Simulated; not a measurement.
Hf2CO2/Hf2CO2 (MXene multilayer), computed twice by G0W0.

The cell holds 10 atoms: 2 C, 4 Hf and 4 O. Cell: a = 3.298 Å, b = 3.298 Å, c = 44.800 Å, α = 90.0°, β = 90.0°, γ = 120.0°. Regions: layer 1 (Hf2CO2), 5 atoms (1 C, 2 Hf and 2 O); layer 2 (Hf2CO2), 5 atoms (1 C, 2 Hf and 2 O). Vacuum lies along c.

```xyz
10
Lattice="3.2976 0.0000 0.0000 -1.6488 2.8558 0.0000 0.0000 0.0000 44.8000" Properties=species:S:1:pos:R:3
C     0.0000    0.0000   19.2984
Hf    0.0000    1.9039   20.6708
Hf    1.6488    0.9519   17.9286
O     1.6488    0.9519   21.5411
O     0.0000    1.9039   17.0084
C     0.0000    0.0000   25.5016
Hf    0.0000    1.9039   26.8714
Hf    1.6488    0.9519   24.1292
O     1.6488    0.9519   27.7916
O     0.0000    1.9039   23.2589
```

The structure was relaxed with PBE-D3(BJ). The runs that relaxed it are not among those shown. Spin-orbit coupling is left out unless a run names it. PAW set soft_2, made with PBE.

The first (start PBE, 6×6×1 mesh, 289 empty bands, screening to 45 eV; 4 threads of Arm Neoverse V2, shared host) gave, on its mesh: starting gap 0.77 eV, G0W0 gap 1.35 eV, mean of 1 + 4πα/V (set by the cell height) 3.36, 2.8 min.

The second gave: starting gap 0.77 eV, G0W0 gap 1.34 eV, mean of 1 + 4πα/V (set by the cell height) 3.38, 75 s.

Q: What was changed in the input? Choose among start, files, mesh, bands and cutoff, frequency model or another key.

Changed: empty bands from 289 to 119 and screening cutoff (eV) from 45.0 to 25. The starting gap stayed, which rules out the functional and points to the GW step. Other changes could give like numbers; this is the one that was made.

Limits: not at the basis limit; coarse mesh for a sheet; no spin-orbit coupling.

[Paths, hosts, dates, memory and timing lines, banners, echoed tables and standing remarks are left out of the program output.]

[Logs are printed without paths, hosts, clocks, repeated set-up lines and the standing remarks that a program may print on its own settings, such as how far it seeks lower states.]

[Runs of the session that timed out or met a known fault of the program may be left out.]

[Cells called generated may have been cut or substituted from an entry of the Crystallography Open Database or the Materials Project.]

[Hosts, paths, dates, database ids (printed as entryN), source tags and the programs' standing remarks are cut or masked in the printed files.]
